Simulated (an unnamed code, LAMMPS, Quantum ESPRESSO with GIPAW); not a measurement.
# 29Si and 17O NMR of a model of silicate glass, part 2 of 3

LAMMPS, the unnamed code and Quantum ESPRESSO with GIPAW; PBEsol.

So far: A classical quench; Relaxation by DFT.

## (3) Field gradients

Nuclei with spin above ½ feel the field gradient, which sets the width and offset of their lines. It is a ground-state property, so one SCF run gives it.

This step: DFT, PBEsol, plane waves, PAW, scalar-relativistic, field gradients; PAW set soft_1, on the relaxed atoms.

The input, input.yaml:

```yaml
crystal:
  lattice:
    - [8.00247993, 0.67243835, -0.17721619]
    - [0.67243835, 9.63628127, -0.4152869]
    - [-0.17721619, -0.4152869, 8.62578439]
  atoms:
    - { symbol: Si, position: [0.14228648, 0.28995348, 0.62674811] }
    - { symbol: Si, position: [0.72902966, 0.79631001, 0.62439678] }
[... 32 atom lines left out ...]
    - { symbol: O, position: [0.49196378, 0.2098034, 0.11489834] }
    - { symbol: O, position: [0.55110113, 0.78040097, 0.7081107] }
    - { symbol: O, position: [0.57926279, 0.51038737, 0.19176358] }
    - { symbol: O, position: [0.88135372, 0.79846587, 0.75261516] }
    - { symbol: O, position: [0.69187782, 0.94848086, 0.53967929] }
    - { symbol: O, position: [0.26248265, 0.85863878, 0.8589236] }
  symmetry: { detect: false }
kpoints:
  mp_grid: { grid: [2, 2, 2] }
scf:
  occupations: { method: fixed }
hamiltonian:
  xc: pbesol
  pseudopotentials:
    kind: paw
    frozen_core: stored
    paw: { folder: soft_1 }
    xc_functional: pbe
output:
  forces: true
  stress: true
  efg: { quadrupole_moments_barn: { Ba: 0.236, O: -0.02558 } }
  write_density: true
  write_potential: true
  elf: true
  volumetric_format: npy
```

The run is started by

```bash
dft run input.yaml --threads 4 --pin off --max-ram 14336MiB --backend cpu --events-out ev --progress --plain --runs-dir out
```

The log of the run:

```text
[... set-up, SCF cycles and energies left out ...]
--- PAW observables at the nuclei: V_zz in 10²¹ V/m², potentials from the cell's mean, atoms counted from 1 ---
  atom   1  Si V_zz =    +3.368968   η = 0.4801   by run symmetry: not_imposed
            electrostatic potential = -1359.557040 V   contact ρ = none
  atom   2  Si V_zz =    -3.266701   η = 0.5800   by run symmetry: not_imposed
            electrostatic potential = -1358.604344 V   contact ρ = none
  atom   3  Si V_zz =    +4.178825   η = 0.9063   by run symmetry: not_imposed
            electrostatic potential = -1358.880906 V   contact ρ = none
  atom   4  Si V_zz =    -4.622294   η = 0.6466   by run symmetry: not_imposed
            electrostatic potential = -1358.860533 V   contact ρ = none
  atom   5  Si V_zz =    +3.769033   η = 0.7297   by run symmetry: not_imposed
            electrostatic potential = -1359.125655 V   contact ρ = none
  atom   6  Si V_zz =    -2.982211   η = 0.3221   by run symmetry: not_imposed
            electrostatic potential = -1357.999483 V   contact ρ = none
  atom   7  Si V_zz =    +2.179095   η = 0.4236   by run symmetry: not_imposed
            electrostatic potential = -1359.468225 V   contact ρ = none
  atom   8  Si V_zz =    -3.151316   η = 0.2841   by run symmetry: not_imposed
            electrostatic potential = -1358.232096 V   contact ρ = none
  atom   9  Ba V_zz =   +11.452427   η = 0.5566   by run symmetry: not_imposed   C_q = +65.3528 MHz
            electrostatic potential = -9623.381011 V   contact ρ = none
  atom  10  Ba V_zz =   +11.735614   η = 0.2988   by run symmetry: not_imposed   C_q = +66.9687 MHz
            electrostatic potential = -9623.396172 V   contact ρ = none
  atom  11  Ba V_zz =   -14.496747   η = 0.2112   by run symmetry: not_imposed   C_q = -82.7250 MHz
            electrostatic potential = -9623.046767 V   contact ρ = none
  atom  12  Ba V_zz =   -13.256062   η = 0.9032   by run symmetry: not_imposed   C_q = -75.6451 MHz
            electrostatic potential = -9623.412883 V   contact ρ = none
  atom  13  Ba V_zz =   -10.868151   η = 0.5515   by run symmetry: not_imposed   C_q = -62.0186 MHz
            electrostatic potential = -9623.563750 V   contact ρ = none
  atom  14  Ba V_zz =   +14.143525   η = 0.3900   by run symmetry: not_imposed   C_q = +80.7094 MHz
            electrostatic potential = -9623.161340 V   contact ρ = none
  atom  15  Ba V_zz =   -16.409819   η = 0.5034   by run symmetry: not_imposed   C_q = -93.6419 MHz
            electrostatic potential = -9623.595296 V   contact ρ = none
  atom  16  Ba V_zz =   +22.713765   η = 0.2103   by run symmetry: not_imposed   C_q = +129.6151 MHz
            electrostatic potential = -9623.261603 V   contact ρ = none
  atom  17  O  V_zz =    +7.174344   η = 0.6013   by run symmetry: not_imposed   C_q = -4.4375 MHz
            electrostatic potential = -621.327853 V   contact ρ = none
  atom  18  O  V_zz =    +4.954770   η = 0.2339   by run symmetry: not_imposed   C_q = -3.0646 MHz
            electrostatic potential = -622.607392 V   contact ρ = none
  atom  19  O  V_zz =    +5.039302   η = 0.1755   by run symmetry: not_imposed   C_q = -3.1169 MHz
            electrostatic potential = -623.215311 V   contact ρ = none
  atom  20  O  V_zz =    +4.059403   η = 0.4036   by run symmetry: not_imposed   C_q = -2.5108 MHz
            electrostatic potential = -623.192336 V   contact ρ = none
  atom  21  O  V_zz =    +7.888369   η = 0.2483   by run symmetry: not_imposed   C_q = -4.8791 MHz
            electrostatic potential = -621.620396 V   contact ρ = none
  atom  22  O  V_zz =    +3.670316   η = 0.2923   by run symmetry: not_imposed   C_q = -2.2702 MHz
            electrostatic potential = -623.222149 V   contact ρ = none
  atom  23  O  V_zz =    +4.084682   η = 0.7850   by run symmetry: not_imposed   C_q = -2.5265 MHz
            electrostatic potential = -623.534942 V   contact ρ = none
  atom  24  O  V_zz =    +7.729589   η = 0.3279   by run symmetry: not_imposed   C_q = -4.7809 MHz
            electrostatic potential = -622.184561 V   contact ρ = none
  atom  25  O  V_zz =    +4.472204   η = 0.2238   by run symmetry: not_imposed   C_q = -2.7662 MHz
[...]
atom  26  O  V_zz =    +8.830997   η = 0.2765   by run symmetry: not_imposed   C_q = -5.4622 MHz
[...]
atom  27  O  V_zz =    +7.609842   η = 0.2416   by run symmetry: not_imposed   C_q = -4.7069 MHz
[...]
atom  28  O  V_zz =    +8.103133   η = 0.2244   by run symmetry: not_imposed   C_q = -5.0120 MHz
[...]
atom  29  O  V_zz =    +4.227855   η = 0.1863   by run symmetry: not_imposed   C_q = -2.6150 MHz
[...]
atom  30  O  V_zz =    +4.127340   η = 0.0826   by run symmetry: not_imposed   C_q = -2.5528 MHz
[...]
atom  31  O  V_zz =    +4.375955   η = 0.5009   by run symmetry: not_imposed   C_q = -2.7066 MHz
[...]
atom  32  O  V_zz =    +4.050490   η = 0.1711   by run symmetry: not_imposed   C_q = -2.5053 MHz
[...]
atom  33  O  V_zz =    +4.300858   η = 0.3193   by run symmetry: not_imposed   C_q = -2.6602 MHz
            electrostatic potential = -623.231545 V   contact ρ = none
  atom  34  O  V_zz =    +3.863317   η = 0.0884   by run symmetry: not_imposed   C_q = -2.3895 MHz
            electrostatic potential = -622.915849 V   contact ρ = none
  atom  35  O  V_zz =    +3.940635   η = 0.6972   by run symmetry: not_imposed   C_q = -2.4374 MHz
            electrostatic potential = -623.257870 V   contact ρ = none
  atom  36  O  V_zz =    +8.466024   η = 0.3296   by run symmetry: not_imposed   C_q = -5.2364 MHz
            electrostatic potential = -621.638165 V   contact ρ = none
  atom  37  O  V_zz =    +5.263077   η = 0.1028   by run symmetry: not_imposed   C_q = -3.2553 MHz
            electrostatic potential = -623.242867 V   contact ρ = none
  atom  38  O  V_zz =    +4.543894   η = 0.0970   by run symmetry: not_imposed   C_q = -2.8105 MHz
            electrostatic potential = -622.780427 V   contact ρ = none
  atom  39  O  V_zz =    +8.924805   η = 0.0980   by run symmetry: not_imposed   C_q = -5.5202 MHz
            electrostatic potential = -621.311667 V   contact ρ = none
  atom  40  O  V_zz =    +4.601655   η = 0.4598   by run symmetry: not_imposed   C_q = -2.8462 MHz
            electrostatic potential = -622.965827 V   contact ρ = none
--- Band table (eV; the first three rows and the last of 8) ---
[...]
```

Elapsed: 36 s, on 4 threads of Arm Neoverse V1, shared host; peak memory 2.7 GiB; 2.3 min of CPU time.

The largest coupling is 129.6 MHz, on Ba16 (Ba[7]).

## (4) The SCF step for GIPAW

The magnetic response is built on the occupied wave functions of its own program, converged tightly since errors pass straight into the currents. One k-point at (¼, ¼, ¼) stands for the zone, which converges faster than Γ at the same cost.

A patched development version of Quantum ESPRESSO. The PAW files were made with ld1.x from the pslibrary 1.0.0 recipes, with GIPAW reconstruction switched on.

The input, scf.in:

```
&control
  calculation = 'scf'
  prefix = 'x'
  outdir = './tmp/'
  pseudo_dir = './'
/
&system
  ibrav = 0
  nat = 40
  ntyp = 3
  ecutwfc = 50
  ecutrho = 330
  nbnd = 128
  nosym = .true.
/
&electrons
  conv_thr = 1.0d-09
  mixing_beta = 0.7
  electron_maxstep = 100
/
ATOMIC_SPECIES
  Si 28.085 Si.pbesol-n-kjpaw_psl.1.0.0-gipaw.UPF
  Ba 137.327 Ba.pbesol-spn-kjpaw_psl.1.0.0-gipaw.UPF
  O 15.999 O.pbesol-n-kjpaw_psl.1.0.0-gipaw.UPF
CELL_PARAMETERS angstrom
  8.00247993 0.67243835 -0.17721619
  0.67243835 9.63628127 -0.41528690
  -0.17721619 -0.41528690 8.62578439
ATOMIC_POSITIONS crystal
  Si 0.14228648 0.28995348 0.62674811
  Si 0.72902966 0.79631001 0.62439678
  Si 0.50746974 0.53477252 0.01652236
  Si 0.63039454 0.07447393 0.08547294
  Si 0.15415693 0.02899810 0.38589801
  Si 0.76349403 1.03597540 0.40605466
  Si 0.16412354 0.54073253 0.14449734
  Si 0.46317045 0.82838989 0.87783004
  Ba 0.65532222 0.19534294 0.75754158
  Ba 0.87554651 0.52798356 0.81765637
  Ba 0.87209929 0.42260626 0.32970864
  Ba 0.48771484 0.77875732 0.30695852
  Ba 1.00739735 0.86750627 1.04225822
  Ba 0.40061007 0.34538390 0.36766484
  Ba 0.21715756 0.16310310 0.96503679
  Ba 0.15188558 0.72808876 0.58727234
  O 0.67102494 0.97990205 0.24029804
  O 0.71281094 0.20142705 0.44802883
  O 0.60607515 0.44378052 0.87504547
  O -0.01989709 0.61576024 0.08535311
  O 0.96330368 0.97484451 0.38707488
  O 0.10154572 0.45233670 0.57723609
  O 0.33347545 0.24554539 0.69185231
  O 0.29987094 0.53770568 0.00180159
  O 0.80549804 0.09910460 0.01807307
  O 0.54028799 -0.03005441 0.95102908
  O 0.12281508 0.19749934 0.45094374
  O 0.53139269 0.70551339 0.99616612
  O 0.27586725 0.92738852 0.49220089
  O 0.14580541 0.37853615 0.17221312
  O 0.23622589 0.61991540 0.30328669
  O 0.21177562 0.01002070 0.20764263
  O -0.00124924 0.26571425 0.74592537
  O 0.76069288 0.66730469 0.49199475
  O 0.49196378 0.20980340 0.11489834
  O 0.55110113 0.78040097 0.70811070
  O 0.57926279 0.51038737 0.19176358
  O 0.88135372 0.79846587 0.75261516
  O 0.69187782 0.94848086 0.53967929
  O 0.26248265 0.85863878 0.85892360
K_POINTS crystal
  1
  0.25 0.25 0.25 1
```

The run is started by

```bash
mpirun -np 4 pw.x -in scf.in > scf.out
```

The log of the run:

```text
[...]
as large as its charge; the limit is 4.5
     Functions over the limit replaced by smooth ones with the moment of the charge, as mend_augmentation asks: 4
     This moves results (see INPUT_PW). Waves and levels in the save fit builds from 8.0dev_s219 on

     bravais-lattice index     =            0
     lattice parameter (alat)  =      15.1795  a.u.
     unit-cell volume          =    4451.7809 (a.u.)^3
     number of atoms/cell      =           40
     number of atomic types    =            3
     number of electrons       =       256.00
     number of Kohn-Sham states=          128
     kinetic-energy cutoff     =      50.0000  Ry
     charge density cutoff     =     330.0000  Ry
     scf convergence threshold =      1.0E-09
     mixing beta               =       0.7000
     number of iterations used =            8  plain     mixing
     Exchange-correlation= SLA-PW-PSX-PSC
                           (   1   4  10   8   0   0   0)
[...]
Si                4.00    28.08500     Si( 1.00)
     Ba               10.00   137.32700     Ba( 1.00)
     O                 6.00    15.99900     O ( 1.00)

     No symmetry found
[...]
number of k points=     1
[...]
Dense  grid:   450627 G-vectors     FFT dimensions: (  90, 108,  96)

     Smooth grid:   212631 G-vectors     FFT dimensions: (  72,  90,  75)

     Check: negative core charge=   -0.000003

     Initial potential from superposition of free atoms

     starting charge     255.8703, renormalised to     256.0000
     Starting wfcs are  168 randomized atomic wfcs

     Self-consistent Calculation

     iteration #  1     ecut=    50.00 Ry     beta= 0.70
     Davidson diagonalization with overlap
     ethr =  1.00E-02,  avg # of iterations =  2.0

     total energy              =   -4785.75156541 Ry
     estimated scf accuracy    <      14.31432794 Ry

     iteration #  2     ecut=    50.00 Ry     beta= 0.70
     Davidson diagonalization with overlap
     ethr =  5.59E-03,  avg # of iterations =  6.0

     total energy              =   -4793.06570834 Ry
     estimated scf accuracy    <      19.24493156 Ry

     iteration #  3     ecut=    50.00 Ry     beta= 0.70
     Davidson diagonalization with overlap
     ethr =  5.59E-03,  avg # of iterations =  2.0

     total energy              =   -4791.79366987 Ry
     estimated scf accuracy    <       4.87022151 Ry

     iteration #  4     ecut=    50.00 Ry     beta= 0.70
     Davidson diagonalization with overlap
     ethr =  1.90E-03,  avg # of iterations =  9.0

     total energy              =   -4795.70495087 Ry
     estimated scf accuracy    <       4.77803008 Ry

     iteration #  5     ecut=    50.00 Ry     beta= 0.70
     Davidson diagonalization with overlap
     ethr =  1.87E-03,  avg # of iterations =  1.0

     total energy              =   -4794.88649167 Ry
     estimated scf accuracy    <       1.96689377 Ry

     iteration #  6     ecut=    50.00 Ry     beta= 0.70
     Davidson diagonalization with overlap
     ethr =  7.68E-04,  avg # of iterations =  5.0

     total energy              =   -4796.03461752 Ry
     estimated scf accuracy    <       0.58512149 Ry

[...]
total energy              =   -4795.97585791 Ry
[...]
iteration # 29     ecut=    50.00 Ry     beta= 0.70
     Davidson diagonalization with overlap
     ethr =  3.20E-11,  avg # of iterations =  2.0

     total energy              =   -4795.97585787 Ry
     estimated scf accuracy    <       0.00000011 Ry

     iteration # 30     ecut=    50.00 Ry     beta= 0.70
     Davidson diagonalization with overlap
     ethr =  3.20E-11,  avg # of iterations =  4.0

     total energy              =   -4795.97585791 Ry
     estimated scf accuracy    <          3.9E-09 Ry

     iteration # 31     ecut=    50.00 Ry     beta= 0.70
     Davidson diagonalization with overlap
     ethr =  1.52E-12,  avg # of iterations =  5.0

     End of self-consistent calculation
     [one-electron energies left out]

!    total energy              =   -4795.97585791 Ry
     total all-electron energy =   -138356.923048 Ry
     estimated scf accuracy    <          5.5E-10 Ry

     The total energy is the sum of the following terms:
     one-electron contribution =    -418.41806259 Ry
     hartree contribution      =     364.97003472 Ry
     xc contribution           =    -391.03619392 Ry
     ewald contribution        =    -906.01443615 Ry
     one-center paw contrib.   =   -3445.47719998 Ry

     convergence has been achieved in  31 iterations
[...]
JOB DONE.
```

(Part 2 of 3 ends here.)

[Banner, clock, file and message-heading lines were taken out of the pw.x and gipaw.x logs.]

[Logs are printed without paths, hosts, clocks, repeated set-up lines and the standing remarks that a program may print on its own settings, such as how far it seeks lower states.]

[Hosts, paths, dates, database ids (printed as entryN), source tags and the programs' standing remarks are cut or masked in the printed files.]

[Where a shifted k mesh is named, it is that of the shielding runs; field gradients and relaxations by the unnamed code can have run on the unshifted mesh.]

[This study's Quantum ESPRESSO runs used a patched development version (8.0dev).]
